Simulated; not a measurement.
# HfSeS (1T monolayer (Janus)): the G0W0 gap against the k mesh

How dense a mesh does GW need for HfSeS (1T monolayer (Janus)), and how does the time grow?

Main program and level: unnamed code; G0W0 on PBE, plane waves, PAW; PAW set soft_1.

This is a report of a sequence of runs, with most program output left out.

### 1. Starting point

The cell holds 3 atoms: 1 Hf, 1 S and 1 Se. Its edges and angles: a = 3.718 Å, b = 3.718 Å, c = 29.200 Å, α = 90.0°, β = 90.0°, γ = 120.0°. Vacuum lies along c.

The structure was relaxed with PBE. The runs that relaxed it are not among those shown. Spin-orbit coupling is left out unless a step names it. The Coulomb interaction is cut off across the vacuum.

### 2. The 3×3×1 mesh

Now the one-shot GW correction: screening in the RPA, then the self-energy of the levels asked for. This step takes PAW set soft_1 files.

The input, input.yaml:

```yaml
crystal:
  lattice:
    - [3.7179336026, 0.0, 0.0]
    - [-1.8589668013, 3.2198249494, 0.0]
    - [0.0, 0.0, 29.2]
  atoms:
    - { symbol: Hf, position: [0.0, 0.0, 0.5040334804] }
    - { symbol: S, position: [0.3333333333, 0.6666666667, 0.5515380749] }
    - { symbol: Se, position: [0.6666666667, 0.3333333333, 0.4484619251] }
  periodic: [true, true, false]
kpoints:
  mp_grid: { grid: [3, 3, 1] }
hamiltonian:
  xc: pbe
  pseudopotentials: { kind: paw, paw: { folder: soft_1 } }
scf:
  occupations: { method: fixed }
gw:
  n_empty_bands: 314
  ecut_chi: 54.0
  qp_bands: [v2, c2]
  qp_kpoints: band_edges
  screening: { model: contour_deformation }
```

Command:

```sh
$ dft run input.yaml --threads 4 --pin off --max-ram 17510MiB --backend cpu --events-out ev --progress --plain --runs-dir out
```

It took 36 s on 4 threads of Arm Neoverse V2, shared host; peak memory 2.2 GiB.

This step gave:

| Quantity | Value |
| --- | --- |
| bands summed | 338 |
| plane waves in the screening matrix | 299 |
| q-points in the mesh | 9 |
| G0W0 gap on the mesh | 1.545 eV |
| k of the valence top | 0, 0, 0 |
| k of the conduction bottom | 0, 0.3333, 0 |
| starting gap on the mesh | 0.9372 eV |
| Z at the valence top | 0.6993 |
| Z at the conduction bottom | 0.7022 |
| least direct G0W0 gap on the computed points | 2.265 eV |

The gap on the mesh goes from 0.94 eV to 1.55 eV, a correction of +0.61 eV. Between the two edge states, bare exchange in place of the xc potential would open the gap by 7.05 eV, and correlation takes back 6.44 eV.

### 3. The 6×6×1 mesh

Only the mesh changes. It samples the long-range screening, which converges on its own terms.

Changes to input.yaml since step 2:

```diff
@@ -11,3 +11,3 @@
 kpoints:
-  mp_grid: { grid: [3, 3, 1] }
+  mp_grid: { grid: [6, 6, 1] }
 hamiltonian:
```

Wall time 2.3 min (4 threads); peak memory 3.1 GiB.

This step gave:

- bands summed: 338
- plane waves in the screening matrix: 299
- q-points in the mesh: 36
- G0W0 gap on the mesh: 1.794 eV
- k of the valence top: 0, 0, 0
- k of the conduction bottom: 0, -0.5, 0
- starting gap on the mesh: 0.8536 eV
- Z at the valence top: 0.7231
- Z at the conduction bottom: 0.7232
- least direct G0W0 gap on the computed points: 2.666 eV

Against the run with 3×3×1 mesh, 314 empty bands, screening to 54 eV, PAW set soft_1 files, the gap moves by +0.25 eV, while the start moved by −0.08 eV. A band edge is found at another k point on this mesh.

### 4. The 9×9×1 mesh

Changes to input.yaml since step 3:

```diff
@@ -11,3 +11,3 @@
 kpoints:
-  mp_grid: { grid: [6, 6, 1] }
+  mp_grid: { grid: [9, 9, 1] }
 hamiltonian:
```

Elapsed: 8.4 min, on 4 threads; peak memory 2.9 GiB; 32 min of CPU time.

Numbers from this step:

```yaml
bands_summed: 338
plane_waves_in_the_screening_matrix: 299
g0w0_gap_on_the_mesh: 1.896 eV
k_of_the_valence_top: 0, 0, 0
k_of_the_conduction_bottom: 0, 0.4444, 0
starting_gap_on_the_mesh: 0.8810 eV
least_direct_g0w0_gap_on_the_computed_points: 2.745 eV
```

Against the run with 6×6×1 mesh, 314 empty bands, screening to 54 eV, PAW set soft_1 files, the gap moves by +0.10 eV, while the start moved by +0.03 eV. A band edge is found at another k point on this mesh.

### 5. The meshes together

Times are wall times on 4 threads of Arm Neoverse V2, shared host, good to a factor of about two.

| mesh | points | irreducible | start (eV) | G0W0 (eV) | shift (eV) | mean of 1 + 4πα/V (set by the cell height) | time |
| --- | --- | --- | --- | --- | --- | --- | --- |
| 3×3×1 | 9 | 3 | 0.937 | 1.545 | +0.608 | 4.62 | 36 s |
| 6×6×1 | 36 | 7 | 0.854 | 1.794 | +0.941 | 2.98 | 2.3 min |
| 9×9×1 | 81 | 12 | 0.881 | 1.896 | +1.015 | 2.64 | 8.4 min |

### 6. What came out

```json
{
 "3×3×1": "1.545 eV (shift +0.608)",
 "6×6×1": "1.794 eV (shift +0.941)",
 "9×9×1": "1.896 eV (shift +1.015)",
 "settings": "PBE start, 314 empty bands, 54 eV"
}
```

**Reading.** The shift is +0.61 eV on 3×3×1 and +1.02 eV on 9×9×1. On 9×9×1 the edges lie at Γ and (0.000, 0.444, 0.000), on 6×6×1 at Γ and (0.000, 0.500, 0.000), so these two shifts belong to different pairs of states. The mean of 1 + 4πα/V (set by the cell height) ranges from 2.64 to 4.62 and ends at 2.64; the coarsest mesh overstates it. The starting gap changes too, by 0.08 eV, since the meshes hold different points and converge the density differently. From 9 to 81 points the time grows 14-fold. Bands and cutoff are modest here, so the values stand off the basis limit. The mesh in the plane is coarse for a sheet; gap and any exciton binding can still move on denser ones. The many-body steps are scalar-relativistic: spin-orbit coupling is not in them.

[Paths, hosts, dates, memory and timing lines, banners, echoed tables and standing remarks are left out of the program output.]

[Logs are printed without paths, hosts, clocks, repeated set-up lines and the standing remarks that a program may print on its own settings, such as how far it seeks lower states.]

[Runs of the session that timed out or met a known fault of the program may be left out.]

[Cells called generated may have been cut or substituted from an entry of the Crystallography Open Database or the Materials Project.]

[Hosts, paths, dates, database ids (printed as entryN), source tags and the programs' standing remarks are cut or masked in the printed files.]
